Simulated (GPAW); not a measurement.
Computed results, one entry a study.

**A Nb chain with a Sn atom bridging one bond: transmission at several levels**

The cell holds 15 atoms: 14 Nb and 1 Sn. Cell: a = 9.000 Å, b = 9.000 Å, c = 33.100 Å, α = 90.0°, β = 90.0°, γ = 90.0°. Regions: left lead, 7 atoms (7 Nb); channel, 1 atom (1 Sn); right lead, 7 atoms (7 Nb). Vacuum lies along a and b. The structure is stacked along c, and the current runs across the ab planes.

```yaml
method: GPAW LCAO, PAW setups; Landauer transmission from Green's functions with principal layers (ASE), zero bias (and 1 further level or step)
program: GPAW 26.7.0
settings_of_one_run: DZP basis, PBE, grid spacing 0.2 Å, smearing width 0.1 eV, energies (-2, 2, 0.05) eV, broadening 0.0001 eV, 1×1×3 SCF mesh, 10 k-points along the leads, period 11.75 Å, temperature 500 K, bias (0.1, 0.2, 0.5, 1, 1.5, 2) V
cost: 6 runs, 27 min in all on 1 thread of Arm Neoverse N1, shared host (the runs of this entry)
notes: The geometry was built from estimated bond lengths and not relaxed, so the numbers describe this model structure. The run had no spin polarisation, so a magnetic state, which chains and small molecules with open shells often have, wasn’t tested. Spin-orbit coupling is left out, which matters for the heavy atoms here. The currents use the zero-bias T(E) throughout, which holds only while the bias is small against the distance to the nearest feature.
conductance: 4.76 G₀
transmission_at_the_fermi_level_mean_of_the_spins: 4.76
thermopower: 2.08 μV/K
```

In the dzp basis the junction conducts 4.76 G₀ at 500 K, with T = 4.76 a spin at the Fermi level; the sz basis reaches that conductance within 10 %. At the Fermi level the three most open eigenchannels pass 0.99, 0.96 and 0.93.

[Logs are printed without paths, hosts, clocks, repeated set-up lines and the standing remarks that a program may print on its own settings, such as how far it seeks lower states.]

[Hosts, paths, dates, database ids (printed as entryN), source tags and the programs' standing remarks are cut or masked in the printed files.]
